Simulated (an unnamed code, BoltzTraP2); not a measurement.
## BeBi2C (invented, chalcopyrite type): band edges, effective masses and transport: cost of one run

unnamed code; DFT PBEsol, scalar-relativistic, plane waves, PAW. The cell holds 8 atoms.

Contents of input.yaml:

```yaml
crystal:
  lattice:
    - [-2.7868323392, 2.7868323392, 5.4575474521]
    - [2.7868323392, -2.7868323392, 5.4575474521]
    - [2.7868323392, 2.7868323392, -5.4575474521]
  atoms:
    - { symbol: Be, position: [0.0, 0.0, 0.0] }
    - { symbol: Be, position: [0.75, 0.25, 0.5] }
    - { symbol: C, position: [0.5, 0.5, 0.0] }
    - { symbol: C, position: [0.25, 0.75, 0.5] }
    - { symbol: Bi, position: [0.375, 0.8540074044, 0.9790074044] }
    - { symbol: Bi, position: [0.875, 0.3959925956, 0.0209925956] }
    - { symbol: Bi, position: [0.1459925956, 0.125, 0.5209925956] }
    - { symbol: Bi, position: [0.6040074044, 0.625, 0.4790074044] }
kpoints:
  mp_grid: { grid: [10, 10, 10] }
hamiltonian:
  xc: pbesol
scf:
  occupations: { method: gaussian, width: 0.1 }
output:
  forces: true
  stress: true
  eigenvalues: true
  write_density: true
  write_potential: true
  elf: true
  volumetric_format: npy
relax:
  adjacent_minimum: "off"
  f_tol: 0.005
  max_steps: 80
  cell: { stress_tol: 0.05 }
```

Started as:

```console
dft run input.yaml --threads 4 --pin off --max-ram 9216MiB --backend cpu --events-out ev --progress --plain --runs-dir out
```

The cutoff in use is 420 eV. For reference, a run of the same kind (8 atoms, 30 k-points, 44 bands and 3,323 plane waves; 25 SCF cycles) took 13 s and 0.65 GiB on the same hardware.

Q: Estimate wall time and peak memory on 4 threads of Intel Xeon Platinum 8488C (Sapphire Rapids), shared host.

A cutoff of 420 eV is a sphere of radius 10.5 Å⁻¹, so a cell of 170 Å³ holds about V·G³/6π² = 3,313 plane waves. At two electrons a band, the 72 electrons need 36 bands, and 8 more are carried. Symmetry cuts the 10×10×10 mesh from 1000 to 102 points. The run has 102 k-points, 44 bands and 3,323 plane waves. Taking the work of a cycle as k-points × spins × bands × plane waves, that is 3.4 times the reference, or 45 s at the reference's 25 cycles. The run needed as many. One copy of the wavefunctions takes 0.22 GiB at 16 bytes a coefficient, against 0.065 GiB in the reference; grids, projectors and work arrays come on top. Measured: about 48 s, with a peak of 0.98 GiB. The estimate holds within 25 %.

[Launcher and loader lines and one remark on files are left out of these logs.]

[Logs are printed without paths, hosts, clocks, repeated set-up lines and the standing remarks that a program may print on its own settings, such as how far it seeks lower states.]

[Hosts, paths, dates, database ids (printed as entryN), source tags and the programs' standing remarks are cut or masked in the printed files.]
